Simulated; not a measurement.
# Dielectric response of Na2S (111) films

How well do thin antifluorite Na2S (111) films screen a perpendicular field?

Method: plane-wave DFT, PBE, built-in PAW, in the first sound run; inputs show where later runs differ.

### Step 1. Starting point

The cell holds 6 atoms: 4 Na and 2 S. Cell: a = 4.624 Å, b = 4.624 Å, c = 23.664 Å, α = 90.0°, β = 90.0°, γ = 120.0°. It derives from Na2S (antifluorite Na2S). Vacuum lies along c.

### Step 2. Relaxation, 6 atoms, units 2

The structure is relaxed first, because levels and dipoles at a surface follow the positions of the outer atoms.

Contents of input.yaml:

```yaml
crystal:
  lattice:
    - [4.62447835, 0.0, 0.0]
    - [-2.31223917, 4.00491573, 0.0]
    - [0.0, 0.0, 23.6638061408]
  atoms:
    - { symbol: Na, position: [0.66666667, 0.33333333, 0.3803276593] }
    - { symbol: S, position: [0.33333333, 0.66666667, 0.4202184395] }
    - { symbol: Na, position: [0.0, 0.0, 0.4601092198] }
    - { symbol: Na, position: [0.33333333, 0.66666667, 0.5398907802] }
    - { symbol: S, position: [0.0, 0.0, 0.5797815605] }
    - { symbol: Na, position: [0.66666667, 0.33333333, 0.6196723407] }
kpoints:
  mp_grid: { grid: [6, 6, 1] }
hamiltonian:
  xc: pbe
scf:
  occupations: { method: fixed }
  convergence: { dr2_threshold: 1.0e-09 }
efield:
  axis: 3
  dipole_correction: true
  ramp_position: 0.97
  ramp_width: 0.06
relax:
  f_tol: 0.003
  max_steps: 100
output:
  eigenvalues: true
  write_potential: true
  write_density: true
  volumetric_format: npy
```

Started as:

```
> dft run input.yaml --threads 8 --pin off --max-ram 12288MiB --backend cpu --events-out ev --progress --plain --runs-dir out
```

Numbers of over 12 decimals in the logs are rounded to 6 here.

Output:

```text
Engine: dft, aarch64-unknown-linux-gnu
Pseudopotentials: kind: paw
Pseudopotential: Na, paw, valence charge 9, recommended cutoff 420 eV (normal), Na.paw
Pseudopotential: S, paw, valence charge 6, recommended cutoff 420 eV (normal), S.paw
Functional definition: PBE
  parameter kappa = 0.804
  parameter beta = 0.066725
  exchange = pbe_x(kappa = kappa, mu = beta*pi^2/3)
  correlation = pbe_c(beta = beta)
Crystal: 6 atoms, lattice volume = 438.269 Å³
Basis set: ecut = 420 eV, 8617 PW (Γ), exchange–correlation on 64×64×320 points (8 copies of the dense FFT grid, shifted against one another)
Bands: 30, of which v1, the nominal top of the filled ones, is band 24 counted from 1 (23 counted from 0)
Symmetry: 6 space group operations
k-points: 7 of 36 (time reversal used)
Non-local potential: Na, projectors of the file, l = 0: 3, l = 1: 2, l = 2: 1
Non-local potential: S, projectors of the file, l = 0: 2, l = 1: 2, l = 2: 2
PAW form: soft (Blöchl's): semilocal exchange-correlation on the pseudo side does not see the compensation charge
PAW one-centre angular grid: Na, 110 points (default); XC on 64 Gauss nodes
PAW one-centre angular grid: S, 110 points (default); XC on 64 Gauss nodes
Initial density: superposition of atomic densities (neutral atoms: chi_scale 0, normalization atom), corrected by the library's trained network
Initial wavefunctions: pseudopotential atomic-orbital guess
Functional: x = pbe(κ = 0.804, μ = 0.219515), c = pbe(β = 0.066725)
SCF iter   1: F=—  HF=-7755.693850 eV  |F-HF|=—  |Δ(HF+E_count)|=         —  Δρ=6.14e-4  dr2=4.08e-3  ethr=1.77e-3  p=-0.000 e·Å  D=-1.29e-14 V/Å  ΔV_dip=0.00 eV  dr2_dipole=8.39e-9  V_vac-E_F(+/−)=3.60/3.60 eV  ⟨swp⟩=5.3  Hψ=756  notcnv=0  defer=26
efield: sawtooth ramp at fractional position 0.9700 (set: `efield.ramp_position`, or a place that a band, a saddle search or an elastic batch's reference lends), width 0.0600; the density the first Hamiltonian is built on has a dipole p = -0.000 e·Å; the dipole correction subtracts the counter field D = -1.29e-14 V/Å, which shifts the + side's vacuum level by +0.00 eV against the − side's; the planar-averaged density in the ramp window peaks in size at 4.0e-6 e/Å³
preconditioner: auto → Resta (q_TF=auto, 1.887 Å⁻¹)  ε∞=1.9  [insulator: Δε(μ)=2.222 eV  Ē_g=7.543 eV  n_scr=56 (ndim 8)  ℏωp=7.1 eV  f_vac=0.654  ε∞_Penn≈1.9  vacuum switching on, ρ_ref=4.1e-3 e/Å³]
SCF iter   2: F=—  HF=-7755.692150 eV  |F-HF|=—  |Δ(HF+E_count)|=   1.70e-3  Δρ=2.20e-4  dr2=2.53e-4  ethr=8.50e-6  p=-0.000 e·Å  D=-2.47e-5 V/Å  ΔV_dip=0.00 eV  dr2_dipole=1.49e-8  V_vac-E_F(+/−)=3.69/3.69 eV  ⟨swp⟩=3.4  Hψ=418  notcnv=0  defer=28
density mixer auto → msr1: gapped (density of states about μ 0.07 of a free-electron gas's, 56 screened modes)
SCF iter   3: F=—  HF=-7755.692461 eV  |F-HF|=—  |Δ(HF+E_count)|=   3.11e-4  Δρ=1.01e-4  dr2=7.66e-5  ethr=5.28e-7  p=0.000 e·Å  D=5.31e-6 V/Å  ΔV_dip=-0.00 eV  dr2_dipole=5.50e-10  V_vac-E_F(+/−)=3.70/3.70 eV  ⟨swp⟩=2.7  Hψ=266  notcnv=0  defer=28
SCF iter   4: F=—  HF=-7755.692614 eV  |F-HF|=—  |Δ(HF+E_count)|=   1.53e-4  Δρ=1.86e-5  dr2=5.95e-6  ethr=1.59e-7  p=-0.000 e·Å  D=-1.82e-5 V/Å  ΔV_dip=0.00 eV  dr2_dipole=6.75e-9  V_vac-E_F(+/−)=3.72/3.72 eV  ⟨swp⟩=3.0  Hψ=269  notcnv=0  defer=28
SCF iter   5: F=—  HF=-7755.692600 eV  |F-HF|=—  |Δ(HF+E_count)|=   1.39e-5  Δρ=7.03e-6  dr2=2.89e-7  ethr=1.24e-8  p=0.000 e·Å  D=3.95e-6 V/Å  ΔV_dip=-0.00 eV  dr2_dipole=3.86e-10  V_vac-E_F(+/−)=3.72/3.73 eV  ⟨swp⟩=2.0  Hψ=253  notcnv=0  defer=28
SCF iter   6: F=—  HF=-7755.692660 eV  |F-HF|=—  |Δ(HF+E_count)|=   5.91e-5  Δρ=1.87e-6  dr2=1.69e-8  ethr=6.01e-10  p=-0.000 e·Å  D=-1.90e-6 V/Å  ΔV_dip=0.00 eV  dr2_dipole=7.63e-11  V_vac-E_F(+/−)=3.73/3.73 eV  ⟨swp⟩=2.0  Hψ=266  notcnv=0  defer=26
iter 7 did not close the SCF: its close was put off until two iterations running show no level that it waits for move by more than its bar (scf_convergence_deferred on its scf_iter line)
SCF iter   7: F=-7755.692660 eV  HF=-7755.692660 eV  |F-HF|=6.54e-9  |Δ(HF+E_count)|=   6.07e-8  Δρ=3.01e-7  dr2=9.51e-10  ethr=2.08e-12  p=0.000 e·Å  D=2.74e-6 V/Å  ΔV_dip=-0.00 eV  dr2_dipole=1.70e-10  V_vac-E_F(+/−)=3.73/3.73 eV  ⟨swp⟩=15.7  Hψ=1603  notcnv=0
iter 8 did not close the SCF: its close was put off until two iterations running show no level that it waits for move by more than its bar (scf_convergence_deferred on its scf_iter line)
SCF iter   8: F=-7755.692660 eV  HF=-7755.692660 eV  |F-HF|=1.12e-9  |Δ(HF+E_count)|=   5.77e-9  Δρ=1.43e-7  dr2=4.22e-10  ethr=1.98e-12  p=-0.000 e·Å  D=-2.24e-6 V/Å  ΔV_dip=0.00 eV  dr2_dipole=1.13e-10  V_vac-E_F(+/−)=3.73/3.73 eV  ⟨swp⟩=7.3  Hψ=1221  notcnv=0
SCF iter   9: F=-7755.692660 eV  HF=-7755.692660 eV  |F-HF|=3.39e-10  |Δ(HF+E_count)|=   1.10e-9  Δρ=6.07e-8  dr2=3.13e-11  ethr=1.00e-12  p=-0.000 e·Å  D=-4.06e-7 V/Å  ΔV_dip=0.00 eV  dr2_dipole=3.88e-12  V_vac-E_F(+/−)=3.73/3.73 eV  ⟨swp⟩=4.9  Hψ=952  notcnv=0
SCF 1 converged in 9 iterations: F = -7755.692660 eV  dr2 = 3.13e-11
  greatest PAW one-centre occupation: 0.999 electrons in one spin orbital (limit 2), on the Na atom at site 3 (counted from 0), in its partial waves of l = 0
relax step   1: F+E_penalty+E_count = -7755.69265965 eV  Δ(F+E_penalty+E_count) = +0.000e0 eV  max|allowed force component| = 2.417e-1 eV/Å  Δτ_max = 0.0000 Å  (9 SCF iters, accepted)
Initial density: handed on by an earlier stage of this run
Initial wavefunctions: those handed on with the density
iter 1 solved again at ethr=6.84e-5 eV; its pass at ethr=3.10e-3 eV (dr2=3.28e-2 eV) is discarded
SCF iter   1: F=—  HF=-7755.718641 eV  |F-HF|=—  |Δ(HF+E_count)|=         —  Δρ=8.12e-4  dr2=3.36e-2  ethr=6.84e-5  p=-0.000 e·Å  D=-4.06e-7 V/Å  ΔV_dip=0.00 eV  dr2_dipole=1.06e-11  V_vac-E_F(+/−)=3.76/3.76 eV  ⟨swp⟩=2.0  Hψ=733  notcnv=0  defer=25
efield: sawtooth ramp at fractional position 0.9700 (set: `efield.ramp_position`, or a place that a band, a saddle search or an elastic batch's reference lends), width 0.0600; the density the first Hamiltonian is built on has a dipole p = -0.000 e·Å; the dipole correction subtracts the counter field D = -4.06e-7 V/Å, which shifts the + side's vacuum level by +0.00 eV against the − side's; the planar-averaged density in the ramp window peaks in size at 2.5e-6 e/Å³
preconditioner: auto → Resta (q_TF=auto, 1.887 Å⁻¹)  ε∞=1.9  [insulator: Δε(μ)=2.356 eV  Ē_g=7.685 eV  n_scr=56 (ndim 8)  ℏωp=7.1 eV  f_vac=0.656  ε∞_Penn≈1.9  vacuum switching on, ρ_ref=4.3e-3 e/Å³]
[...]
iter 7 did not close the SCF: its close was put off until two iterations running show no level that it waits for move by more than its bar (scf_convergence_deferred on its scf_iter line)
SCF iter   7: F=-7755.712851 eV  HF=-7755.712851 eV  |F-HF|=2.57e-9  |Δ(HF+E_count)|=   1.59e-8  Δρ=9.39e-8  dr2=4.50e-11  ethr=2.08e-12  p=0.000 e·Å  D=8.82e-8 V/Å  ΔV_dip=-0.00 eV  dr2_dipole=1.29e-16  V_vac-E_F(+/−)=4.01/4.01 eV  ⟨swp⟩=13.0  Hψ=1216  notcnv=0  κ⁻¹=9.7e-9(r=6)
iter 8 did not close the SCF: its close was put off until two iterations running show no level that it waits for move by more than its bar (scf_convergence_deferred on its scf_iter line)
SCF iter   8: F=-7755.712851 eV  HF=-7755.712851 eV  |F-HF|=6.66e-10  |Δ(HF+E_count)|=   1.93e-9  Δρ=4.00e-8  dr2=6.87e-12  ethr=1.00e-12  p=0.000 e·Å  D=8.40e-8 V/Å  ΔV_dip=-0.00 eV  dr2_dipole=1.70e-17  V_vac-E_F(+/−)=4.01/4.01 eV  ⟨swp⟩=6.4  Hψ=963  notcnv=0  κ⁻¹=2.4e-9(r=7)
SCF iter   9: F=-7755.712851 eV  HF=-7755.712851 eV  |F-HF|=7.19e-11  |Δ(HF+E_count)|=  5.94e-10  Δρ=1.24e-8  dr2=9.43e-13  ethr=1.00e-12  p=0.000 e·Å  D=8.49e-8 V/Å  ΔV_dip=-0.00 eV  dr2_dipole=1.79e-17  V_vac-E_F(+/−)=4.01/4.01 eV  ⟨swp⟩=5.0  Hψ=885  notcnv=0
SCF 3 converged in 9 iterations: F = -7755.712851 eV  dr2 = 9.43e-13
relax step   3: F+E_penalty+E_count = -7755.71285133 eV  Δ(F+E_penalty+E_count) = -9.961e-4 eV  max|allowed force component| = 3.135e-3 eV/Å  Δτ_max = 0.0143 Å  (9 SCF iters, accepted)
SCF iter   1: F=—  HF=-7755.712807 eV  |F-HF|=—  |Δ(HF+E_count)|=         —  Δρ=1.93e-5  dr2=6.84e-6  ethr=8.70e-7  p=0.000 e·Å  D=8.49e-8 V/Å  ΔV_dip=-0.00 eV  dr2_dipole=2.13e-13  V_vac-E_F(+/−)=4.01/4.01 eV  ⟨swp⟩=2.4  Hψ=383  notcnv=0  defer=28
efield: sawtooth ramp at fractional position 0.9700 (set: `efield.ramp_position`, or a place that a band, a saddle search or an elastic batch's reference lends), width 0.0600; the density the first Hamiltonian is built on has a dipole p = 0.000 e·Å; the dipole correction subtracts the counter field D = 8.49e-8 V/Å, which shifts the + side's vacuum level by -0.00 eV against the − side's; the planar-averaged density in the ramp window peaks in size at 2.8e-6 e/Å³
preconditioner: auto → Resta (q_TF=auto, 1.887 Å⁻¹)  ε∞=1.8  [insulator: Δε(μ)=2.388 eV  Ē_g=7.738 eV  n_scr=56 (ndim 8)  ℏωp=7.1 eV  f_vac=0.655  ε∞_Penn≈1.8  vacuum switching on, ρ_ref=4.3e-3 e/Å³]
SCF iter   2: F=—  HF=-7755.712807 eV  |F-HF|=—  |Δ(HF+E_count)|=   5.70e-8  Δρ=8.91e-6  dr2=6.66e-7  ethr=1.42e-8  p=0.000 e·Å  D=2.97e-8 V/Å  ΔV_dip=-0.00 eV  dr2_dipole=1.04e-14  V_vac-E_F(+/−)=4.01/4.01 eV  ⟨swp⟩=2.0  Hψ=308  notcnv=0  defer=20  κ⁻¹=1.0e0(r=1)
density mixer auto → broyden: gapped, where msr1 would fit the directions that read negative (density of states about μ 0.06 of a free-electron gas's, 56 screened modes)
SCF iter   3: F=—  HF=-7755.712860 eV  |F-HF|=—  |Δ(HF+E_count)|=   5.27e-5  Δρ=4.82e-6  dr2=2.23e-7  ethr=1.39e-9  p=0.000 e·Å  D=2.89e-8 V/Å  ΔV_dip=-0.00 eV  dr2_dipole=4.38e-14  V_vac-E_F(+/−)=4.02/4.02 eV  ⟨swp⟩=2.0  Hψ=222  notcnv=0  defer=9  κ⁻¹=2.4e-2(r=2)
SCF iter   4: F=—  HF=-7755.712860 eV  |F-HF|=—  |Δ(HF+E_count)|=   2.64e-8  Δρ=8.31e-7  dr2=3.16e-9  ethr=4.65e-10  p=-0.000 e·Å  D=-5.57e-8 V/Å  ΔV_dip=0.00 eV  dr2_dipole=3.67e-14  V_vac-E_F(+/−)=4.02/4.02 eV  ⟨swp⟩=2.0  Hψ=237  notcnv=0  defer=9  κ⁻¹=3.4e-4(r=3)
iter 5 did not close the SCF: its close was put off until two iterations running show no level that it waits for move by more than its bar (scf_convergence_deferred on its scf_iter line)
SCF iter   5: F=-7755.712860 eV  HF=-7755.712860 eV  |F-HF|=5.24e-9  |Δ(HF+E_count)|=   1.82e-8  Δρ=2.12e-7  dr2=1.88e-10  ethr=2.08e-12  p=0.000 e·Å  D=2.16e-8 V/Å  ΔV_dip=-0.00 eV  dr2_dipole=1.09e-14  V_vac-E_F(+/−)=4.02/4.02 eV  ⟨swp⟩=11.7  Hψ=1304  notcnv=0  κ⁻¹=4.7e-5(r=4)
iter 6 did not close the SCF: its close was put off until two iterations running show no level that it waits for move by more than its bar (scf_convergence_deferred on its scf_iter line)
SCF iter   6: F=-7755.712860 eV  HF=-7755.712860 eV  |F-HF|=3.21e-10  |Δ(HF+E_count)|=   4.97e-9  Δρ=6.93e-8  dr2=2.66e-11  ethr=1.00e-12  p=-0.000 e·Å  D=-8.81e-9 V/Å  ΔV_dip=0.00 eV  dr2_dipole=2.16e-15  V_vac-E_F(+/−)=4.02/4.02 eV  ⟨swp⟩=6.4  Hψ=982  notcnv=0  κ⁻¹=4.5e-6(r=5)
SCF iter   7: F=-7755.712860 eV  HF=-7755.712860 eV  |F-HF|=4.02e-10  |Δ(HF+E_count)|=  8.00e-11  Δρ=1.47e-8  dr2=1.28e-12  ethr=1.00e-12  p=0.000 e·Å  D=1.02e-8 V/Å  ΔV_dip=-0.00 eV  dr2_dipole=1.29e-15  V_vac-E_F(+/−)=4.02/4.02 eV  ⟨swp⟩=5.6  Hψ=925  notcnv=0
SCF 4 converged in 7 iterations: F = -7755.712860 eV  dr2 = 1.28e-12
relax step   4: F+E_penalty+E_count = -7755.71285985 eV  Δ(F+E_penalty+E_count) = -8.519e-6 eV  max|allowed force component| = 3.562e-4 eV/Å  Δτ_max = 0.0022 Å  (7 SCF iters, accepted)
SCF converged after 7 iterations
Stability not checked: this state was not tested for a lower state beside it, because the mixer in use, unlike msr1, does not test its closes by its own steps (another_mixer; see scf.mixing.algorithm and scf.lower_state_search)
Free energy (F): -7755.712860 eV
Harris-Foulkes:  -7755.712860 eV  (|F-HF|=4.02e-10)
Internal energy: -7755.712860 eV  (E = F + TS)
E sigma→0 (E₀):  -7755.712860 eV
Fermi energy:    -2.072792 eV
Dipole field:    D = -0.000000 V/Å  (p = -0.000000 e·Å, saw-weighted, corrected)
Work function:   Φ+ = 4.0165 eV   Φ− = 4.0165 eV
Levels:          The Fermi level and band energies are counted from a zero that moves with the ramp; work functions are not
--- Per-component energies (eV) ---
  E_band       = -1089.856002
  E_kinetic    = 697.391778
  E_local      = -27341.982783  (includes V_loc(G=0)·N_el)
  E_nonlocal   = 517.157696
  E_hartree    = 12791.953640
  E_xc         = -351.928766
  E_vxc        = -377.488045  (∫ρ·V_xc dr)
  E_paw        = -2253.048366  (= ΣΔE_a)
  E_vpaw       = -168.841817  (= ΣTr[D̂ρ^β])
  E_aug_tail   = -0.000104  (compensation charges beyond the density's cutoff)
  E_efield     = 0.000000  (sawtooth field / dipole correction)
  E_vefield    = 0.000000  (∫n·V_field dr)
  E_ewald      = 8184.744044
  E_smearing   = -0.000000  (= −TS)
  E_closure    = 0.000000  (closes the sum)
  Σ components = -7755.712860   (vs F -7755.712860, Δ=0.00e0)
--- Forces (eV/Å), atoms counted from 1 ---
  atom   1  Na    -0.00000000     0.00000000    -0.00029347
  atom   2  S      0.00000000    -0.00000000     0.00035611
  atom   3  Na     0.00000000    -0.00000000    -0.00020956
  atom   4  Na    -0.00000000     0.00000000     0.00020955
  atom   5  S     -0.00000000     0.00000000    -0.00035622
  atom   6  Na     0.00000000     0.00000000     0.00029365
  max |Σ_I F_I| component: 5.10e-8 eV/Å
--- Band table (eV; the first three rows and the last of 7) ---
  k-point 0: bands = [... 20 lower, -2.1328, -2.1328, -2.0728, -2.0728, 0.3142, 0.9911, 1.7643, 2.2805, ... 2 higher]
  k-point 1: bands = [... 20 lower, -2.4929, -2.2322, -2.2144, -2.1167, 0.8395, 1.2507, 2.0663, 2.6016, ... 2 higher]
  k-point 2: bands = [... 20 lower, -2.6677, -2.3532, -2.2135, -2.2070, 1.7571, 1.8284, 2.4472, 3.0673, ... 2 higher]
  k-point 6: bands = [... 20 lower, -3.0903, -2.8952, -2.2763, -2.2763, 2.6885, 3.3105, 3.3642, 3.3642, ... 2 higher]
--- Relaxed structure (4 steps of the walk, 4 accepted, 0 SCFs on fresh bases) ---
  F+E_penalty+E_count = -7755.71285985 eV   max|allowed force component| = 3.562e-4 eV/Å
  atoms:
    - { symbol: Na, position: [0.666667, 0.333333, 0.383277] }
    - { symbol: S, position: [0.333333, 0.666667, 0.418692] }
    - { symbol: Na, position: [1.5847741859941218e-19, 0, 0.460834] }
    - { symbol: Na, position: [0.333333, 0.666667, 0.539166] }
    - { symbol: S, position: [3.3384000783269567e-19, 1.6692000373587325e-19, 0.581308] }
    - { symbol: Na, position: [0.666667, 0.333333, 0.616723] }
```

Wall time 10 s (8 threads of Arm Neoverse N1, shared host); peak memory 0.8 GiB.

Relaxation path:

| step | energy less that of the first step (eV) | largest force component (eV/Å) |
| --- | --- | --- |
| 1 | 0.0000 | 0.2417 |
| 2 | -0.0192 | 0.0521 |
| 3 | -0.0202 | 0.0031 |
| 4 | -0.0202 | 0.0004 |

Forces are held to the 6 operations that the run works with; a distortion that breaks them can't arise in this run.

The atoms that moved most (Å):

| atom | dx | dy | dz | length |
| --- | --- | --- | --- | --- |
| Na6 | 0.000 | 0.000 | -0.070 | 0.070 |
| Na1 | 0.000 | 0.000 | 0.070 | 0.070 |
| S5 | 0.000 | 0.000 | 0.036 | 0.036 |
| S2 | 0.000 | 0.000 | -0.036 | 0.036 |
| Na3 | 0.000 | 0.000 | 0.017 | 0.017 |
| Na4 | 0.000 | 0.000 | -0.017 | 0.017 |

The relaxed structure:

```xyz
6
Lattice="4.6245 0.0000 0.0000 -2.3122 4.0049 0.0000 0.0000 0.0000 23.6638" Properties=species:S:1:pos:R:3
Na    2.3122    1.3350    9.0698
S     0.0000    2.6699    9.9078
Na    0.0000    0.0000   10.9051
Na    0.0000    2.6699   12.7587
S     0.0000    0.0000   13.7560
Na    2.3122    1.3350   14.5940
```

Numbers from this step:

```yaml
gap_on_the_k_mesh: 2.387 eV
dipole_along_the_normal: -5.43e-8 e·Å
ionisation_energy_upper_face: 4.017 eV
electron_affinity_upper_face: 1.630 eV
```

Running mean over 3.776 Å of the planar mean; the ramp of the sawtooth is left out. The electron's electrostatic potential energy less the highest filled level by z:

z (Å), electron's electrostatic potential energy less the highest filled level (eV) and a bar from the least value:
```
      3.0       4.02 ##############################
      3.5       4.02 ##############################
      4.0       4.02 ##############################
      4.5       4.02 ##############################
      5.0       4.01 ##############################
      5.5       4.00 ##############################
      6.0       3.98 ##############################
      6.5       3.90 #############################
      7.0       3.54 ###########################
      7.5       2.76 #####################
      8.0       1.93 ################
      8.5       1.17 ###########
      9.0       0.46 ######
      9.5      -0.07 ##
     10.0      -0.24 #
     10.5      -0.34 
     11.0      -0.38 
     11.5      -0.26 #
     12.0      -0.24 #
     12.5      -0.35 
     13.0      -0.38 
     13.5      -0.27 #
     14.0      -0.15 ##
     14.5       0.24 ####
     15.0       0.93 #########
     15.5       1.67 ##############
     16.0       2.48 ####################
     16.5       3.32 #########################
     17.0       3.84 #############################
     17.5       3.96 ##############################
     18.0       4.00 ##############################
     18.5       4.01 ##############################
     19.0       4.01 ##############################
     19.5       4.02 ##############################
     20.0       4.02 ##############################
     20.5       4.02 ##############################
```

The relaxation took 4 steps and lowered the energy by 0.020 eV; the largest force on the free atoms ends at 3.6e-4 eV/Å.

The gap is 2.39 eV, with the valence edge 4.02 eV and the conduction edge 1.63 eV under the upper vacuum level.

[end of part 1 of 5]

[Logs are printed without paths, hosts, clocks, repeated set-up lines and the standing remarks that a program may print on its own settings, such as how far it seeks lower states.]

[Hosts, paths, dates, database ids (printed as entryN), source tags and the programs' standing remarks are cut or masked in the printed files.]

[Maps of the electrostatic potential energy from the program leave out the sawtooth potential of an applied field or a dipole correction, so their vacuum need not be flat; planar profiles and work functions include it.]
